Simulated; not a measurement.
## From PBE to G0W0: AsP (honeycomb bilayer)

Aim: the quasiparticle gap of AsP (honeycomb bilayer), starting from PBE.

Method: PBE, then G0W0 on it, plane waves, PAW.

Report form: the programs' logs are mostly left out.

## Step 1: The starting structure

The cell holds 4 atoms: 2 P and 2 As. Its edges and angles: a = 3.440 Å, b = 3.440 Å, c = 39.100 Å, α = 90.0°, β = 90.0°, γ = 120.0°. Regions: layer 1 (PAs-hc), 2 atoms (1 P and 1 As); layer 2 (PAs-hc), 2 atoms (1 P and 1 As). Vacuum lies along c.

The start is a generated structure, not a measured one. At the settings of the band run the largest force is still 0.11 eV/Å. The default PAW set here is soft_2. Its files were made with PBE. The Coulomb interaction is cut off across the vacuum.

## Step 2: Relaxation

Gaps follow bond lengths, so the structure is brought to rest first.

This step: DFT, PBE-D3(BJ), plane waves, PAW.

The input, input.yaml:

```yaml
crystal:
  lattice:
    - [3.44, 0.0, 0.0]
    - [-1.72, 2.979127389, 0.0]
    - [0.0, 0.0, 39.1]
  atoms:
    - { symbol: P, position: [0.3333333333, 0.6666666667, 0.4578005116] }
    - { symbol: As, position: [0.6666666667, 0.3333333333, 0.4240409208] }
    - { symbol: P, position: [0.0, 0.0, 0.5759590792] }
    - { symbol: As, position: [0.6666666667, 0.3333333333, 0.5421994884] }
  periodic: [true, true, false]
kpoints:
  mp_grid: { grid: [9, 9, 1] }
hamiltonian:
  xc: pbe
  dispersion: d3bj
scf:
  occupations: { method: fermi_dirac, width: 0.02 }
relax:
  f_tol: 0.01
  max_steps: 100
  cell: {}
```

Run with:

```sh
> dft run input.yaml --threads 4 --pin off --max-ram 17510MiB --backend cpu --events-out ev --progress --plain --runs-dir out
```

Wall time 13 s (4 threads of Arm Neoverse V2, shared host); peak memory 0.63 GiB.

The steps of the relaxation:

```csv
step,energy less that of the first step (eV),largest force component (eV/Å),volume (Å³)
1,0.0000,0.0464,400.70
2,-0.0168,0.1352,397.38
3,-0.0189,0.0333,400.03
4,-0.0190,0.0112,400.30
5,-0.0190,0.0005,400.54
6*,-0.0190,0.0005,400.54
```

Relaxation steps marked * repeat the geometry before them on a plane-wave basis chosen anew for their cell, so energy and pressure can jump there.

The run keeps the 6 symmetry operations that it works with, so distortions that break them were not tested.

```csv
cell as run,before,after,change
a (Å),3.440,3.439,-0.0 %
b (Å),3.440,3.439,-0.0 %
```

The atoms that moved most (Å, along periodic axes as changes of fractional coordinates times the final cell, across vacuum about the mean position):

| atom | dx | dy | dz | length |
| --- | --- | --- | --- | --- |
| P3 | 0.000 | 0.000 | -0.209 | 0.209 |
| As2 | 0.000 | 0.000 | 0.207 | 0.207 |
| P1 | 0.000 | 0.000 | 0.207 | 0.207 |
| As4 | 0.000 | 0.000 | -0.205 | 0.205 |

The relaxed structure:

```xyz
4
Lattice="3.4393 0.0000 0.0000 -1.7196 2.9785 0.0000 0.0000 0.0000 39.1000" Properties=species:S:1:pos:R:3
P     0.0000    1.9857   18.1068
As    1.7196    0.9928   16.7869
P     0.0000    0.0000   22.3110
As    1.7196    0.9928   20.9953
```

## Step 3: Bands along the symmetry lines

Levels along a band path, at the cheap level, show where the edges lie and whether the meshes to come will hold them.

This step: DFT, PBE, plane waves, PAW.

The cell differs from the one that the last finished run ended in (c 39.100 → 34.200 Å).

The input, input.yaml:

```yaml
crystal:
  lattice:
    - [3.4392873884, 0.0, 0.0]
    - [-1.7196436942, 2.9785102493, 0.0]
    - [0.0, 0.0, 34.2]
  atoms:
    - { symbol: P, position: [0.3333333333, 0.6666666667, 0.4578310758] }
    - { symbol: As, position: [0.6666666667, 0.3333333333, 0.4192374731] }
    - { symbol: P, position: [0.0, 0.0, 0.5807625269] }
    - { symbol: As, position: [0.6666666667, 0.3333333333, 0.5422908274] }
  periodic: [true, true, false]
kpoints:
  mp_grid: { grid: [6, 6, 1] }
  band_path:
    path:
      - [0, 0, 0]
      - [0.5, 0, 0]
      - [0.3333333333333, 0.3333333333333, 0]
      - [0, 0, 0]
    npoints: 10
hamiltonian:
  xc: pbe
scf:
  occupations: { method: fermi_dirac, width: 0.02 }
  n_extra_bands: 5
output:
  eigenvalues: true
  forces: true
  stress: true
  write_density: true
  write_potential: true
  elf: true
  volumetric_format: npy
```

It took 3.6 s on 4 threads; peak memory 0.62 GiB; 14 s of CPU time.

Numbers from this step:

| Item | Value |
| --- | --- |
| filled bands | 20 |
| gap | 0.5473 eV |
| valence top at | k = (0.067, 0.067, 0.000) |
| conduction bottom at | k = (0.350, 0.000, 0.000) |
| least direct gap | 1.459 eV |
| cell height | 34.2 Å |
| thickness between outer atoms | 5.524 Å |
| ionisation potential (top face) | 5.373 eV |
| electron affinity (top face) | 4.826 eV |

The gap is indirect, with the least direct gap 0.91 eV higher.

The electronic bands at the labelled points (eV, zero at the top of the highest nominally filled band):

```
  point  band 17  band 18  band 19  band 20  band 21  band 22  band 23  band 24
      Γ    -1.13    -0.68    -0.68    -0.11     1.73     2.43     2.63     2.63
halfway    -2.38    -1.91    -1.66    -0.53     0.92     1.67     3.58     3.60
      M    -3.16    -2.70    -2.68    -1.99     0.86     1.26     2.40     2.91
halfway    -3.89    -3.18    -2.59    -1.97     1.52     2.05     2.91     3.09
      K    -3.39    -3.10    -2.53    -2.32     0.85     1.47     3.55     4.03
halfway    -3.55    -3.12    -1.55    -0.58     2.04     2.43     3.04     3.27
      Γ    -1.13    -0.68    -0.68    -0.11     1.73     2.43     2.63     2.63
```

Valence density in the ca plane at fractional y = 0.333, with atoms of As within 0.2 Å of it. It is the smooth field of the valence electrons, not physical close to the nuclei.

Ten steps, logarithmic in the rise over the least value, from '0' (0 e/Å³) to '9' (28 e/Å³), each cell a mean:
```
00000000000000000012222111000012222110000000
00000000000000000124664210000125753110000000
00000000000000000126996210000148984100000000
00000000000000000125885210000137973100000000
00000000000000000013442110000123432110000000
00000000000000000001121111000011121111000000
00000000000000000000011111100000111111000000
00000000000000000000011111100000011111000000
00000000000000000000111111100001111111000000
```
Columns run along c (16.0 Å, from fractional 0.20 to 0.67 of the cell), rows up along a (3.4 Å). Atoms in or near the plane, at fractional coordinates: As at (0.42, 0.67), As at (0.54, 0.67).

Electrostatic potential energy in the ca plane at fractional y = 0.333, with atoms of As within 0.2 Å of it. With pseudopotentials it is smooth inside the atoms' cores, unlike the true potential.

Values in eV, 5 rows by 16 columns, each cell a mean:
```
  0   0   0   0   0  -1  -6 -17 -12  -3  -3 -16 -14  -3   0   0
  0   0   0   0   0  -1 -10  -3 -14  -2  -6  -7 -13  -3   0   0
  0   0   0   0   0  -1  -6 -16 -12  -3  -3 -15 -14  -3   0   0
  0   0   0   0   0  -1  -2  -6  -8  -6  -2  -5  -7  -7  -1   0
  0   0   0   0   0  -1  -2  -5  -8  -6  -2  -4  -7  -7  -1   0
```
Columns run along c (16.0 Å, from fractional 0.20 to 0.67 of the cell; values clipped at the 3rd and 97th percentile), rows up along a (3.4 Å). Atoms in or near the plane, at fractional coordinates: As at (0.42, 0.67), As at (0.54, 0.67).

## Step 4: G0W0 on the 6×6×1 mesh

G0W0 replaces the xc potential by the self-energy, built once from these orbitals. Only a window of levels is corrected, while the sums run over the empty bands that the input names.

This step: G0W0 on PBE, plane waves, PAW.

input.yaml, the sections that differ from step 3:

```yaml
kpoints:
  mp_grid: { grid: [6, 6, 1] }
scf:
  occupations: { method: fixed }
  convergence: { dr2_threshold: 1.0e-10 }
gw:
  n_empty_bands: 516
  ecut_chi: 75.0
  qp_bands: [v2, c2]
  qp_kpoints: band_edges
  screening: { model: contour_deformation }
# crystal, hamiltonian: as in step 3
# output: removed
```

Run time: 5.3 min. Hardware: 4 threads; peak memory 5.6 GiB.

Numbers from this step:

```
bands summed                                 : 536
plane waves in the screening matrix          : 559
q-points in the mesh                         : 36
G0W0 gap on the mesh                         : 1.420 eV
k of the valence top                         : 0, 0.1667, 0
k of the conduction bottom                   : 0, 0.3333, 0
starting gap on the mesh                     : 0.6548 eV
Z at the valence top                         : 0.7335
Z at the conduction bottom                   : 0.7519
least direct G0W0 gap on the computed points : 2.485 eV
```

The gap on the mesh goes from 0.65 eV to 1.42 eV, a correction of +0.77 eV. Between the two edge states, bare exchange in place of the xc potential would open the gap by 5.09 eV, and correlation takes back 4.32 eV. The start differs from the 0.55 eV found before because this mesh misses an edge.

Limits: finite bands, cutoff and mesh; coarse mesh for a sheet; no spin-orbit coupling. v1 is the top filled band, c1 the lowest empty one. Levels before and after the correction, in eV, zero at the valence-band top of each column:

```
           conduction bottom  valence top
Kohn-Sham               0.65         0.00
     G0W0               1.42         0.00
```

```
                    level  occupation  energy (eV)
Kohn-Sham  (0 0.167 0) v2           2       -1.300
Kohn-Sham  (0 0.167 0) v1           2        0.000
Kohn-Sham  (0 0.167 0) c1           0        1.620
Kohn-Sham  (0 0.167 0) c2           0        2.159
Kohn-Sham  (0 0.333 0) v2           2       -1.734
Kohn-Sham  (0 0.333 0) v1           2       -1.052
Kohn-Sham  (0 0.333 0) c1           0        0.655
Kohn-Sham  (0 0.333 0) c2           0        1.645
     G0W0  (0 0.167 0) v2           2       -1.268
     G0W0  (0 0.167 0) v1           2        0.000
     G0W0  (0 0.167 0) c1           0        2.497
     G0W0  (0 0.167 0) c2           0        3.031
     G0W0  (0 0.333 0) v2           2       -1.783
     G0W0  (0 0.333 0) v1           2       -1.064
     G0W0  (0 0.333 0) c1           0        1.420
     G0W0  (0 0.333 0) c2           0        2.433
```

How the two edges are built up, in eV (the quasiparticle level is the starting level plus Σx plus Σc less Vxc):

```
 run               edge  start      Σx     Σc     Vxc     Z     QP
G0W0        valence top  -4.99  -14.93   0.98  -13.54  0.73  -5.40
G0W0  conduction bottom  -4.33   -8.55  -3.34  -12.24  0.75  -3.98
```

The mesh misses an edge: the PBE gap is 0.65 eV on it and 0.55 eV over path and its own mesh together. Taking the shift of +0.77 eV as rigid gives 1.31 eV for the zone.

## Step 5: Spin-orbit coupling

The many-body steps leave out spin-orbit coupling, so its effect is taken from a two-component run, with twice the bands.

This step: DFT, PBE with spin-orbit coupling, plane waves, PAW.

input.yaml, the sections that differ from step 4:

```yaml
kpoints:
  mp_grid: { grid: [6, 6, 1] }
  band_path:
    path:
      - [0.0, 0.0, 0.0]
      - [0.5, 0.0, 0.0]
      - [0.3333333333, 0.3333333333, 0.0]
      - [0.0666666667, 0.0666666667, 0.0]
      - [0.35, 0.0, 0.0]
      - [0.25, 0.0, 0.0]
    npoints: 1
scf:
  occupations: { method: fermi_dirac, width: 0.02 }
  n_extra_bands: 10
magnetization:
  noncollinear: true
  spin_orbit: true
output:
  eigenvalues: true
  forces: true
  stress: true
  write_density: true
  write_potential: true
  elf: true
  volumetric_format: npy
# crystal, hamiltonian: as in step 4
# gw: removed
```

Elapsed: 16 s, on 4 threads; peak memory 1.6 GiB.

This step gave:

* gap: 0.5183 eV
* valence top at: k = (0.067, 0.067, 0.000)
* conduction bottom at: k = (0.350, 0.000, 0.000)
* least direct gap: 1.420 eV
* cell height: 34.2 Å
* thickness between outer atoms: 5.524 Å
* ionisation potential (top face): 5.361 eV
* electron affinity (top face): 4.843 eV

The gap stands −0.03 eV against PBE.

With spin-orbit coupling the PBE gap goes from 0.547 eV to 0.518 eV, a change of −0.029 eV, read at the same corners and edge points and on the mesh. Added to the G0W0 gap, 1.313 eV (1.420 eV on the mesh, less 0.107 eV for edges off it), it gives 1.284 eV.

## Step 6: Summary of results

```json
{
  "PBE gap": "0.55 eV, indirect",
  "G0W0 gap on the mesh": "1.42 eV, from k = (0.000, 0.167, 0.000) to k = (0.000, 0.333, 0.000)",
  "G0W0 gap over the zone (rigid shift)": "1.31 eV",
  "with the spin-orbit change": "1.28 eV",
  "GW settings": "6×6×1 mesh, 516 empty bands, screening to 75 eV",
  "known limits": "not at the basis limit; coarse mesh for a sheet"
}
```

**Reading.** The correction moves the gap on the mesh from 0.65 eV to 1.42 eV (+0.77 eV): the valence edge shifts by −0.42 eV and the conduction edge by +0.35 eV on the run's own scale; in a sheet such absolute shifts are far from their band limit. Z is 0.73 and 0.75 at the edges, as usual for well-defined quasiparticles. The GW step took 5.3 min, about 88 times the 3.6 s of the PBE step. The run is at finite bands, cutoff and mesh; with a second rung (228 bands and 41 eV gave 1.31 eV, 536 bands and 75 eV 1.42 eV), a line in one over the bands estimates the limit at 1.50 eV on this mesh. The mesh in the plane is coarse for a sheet; gap and any exciton binding can still move on denser ones.

[Paths, hosts, dates, memory and timing lines, banners, echoed tables and standing remarks are left out of the program output.]

[Logs are printed without paths, hosts, clocks, repeated set-up lines and the standing remarks that a program may print on its own settings, such as how far it seeks lower states.]

[Runs of the session that timed out or met a known fault of the program may be left out.]

[Cells called generated may have been cut or substituted from an entry of the Crystallography Open Database or the Materials Project.]

[Hosts, paths, dates, database ids (printed as entryN), source tags and the programs' standing remarks are cut or masked in the printed files.]
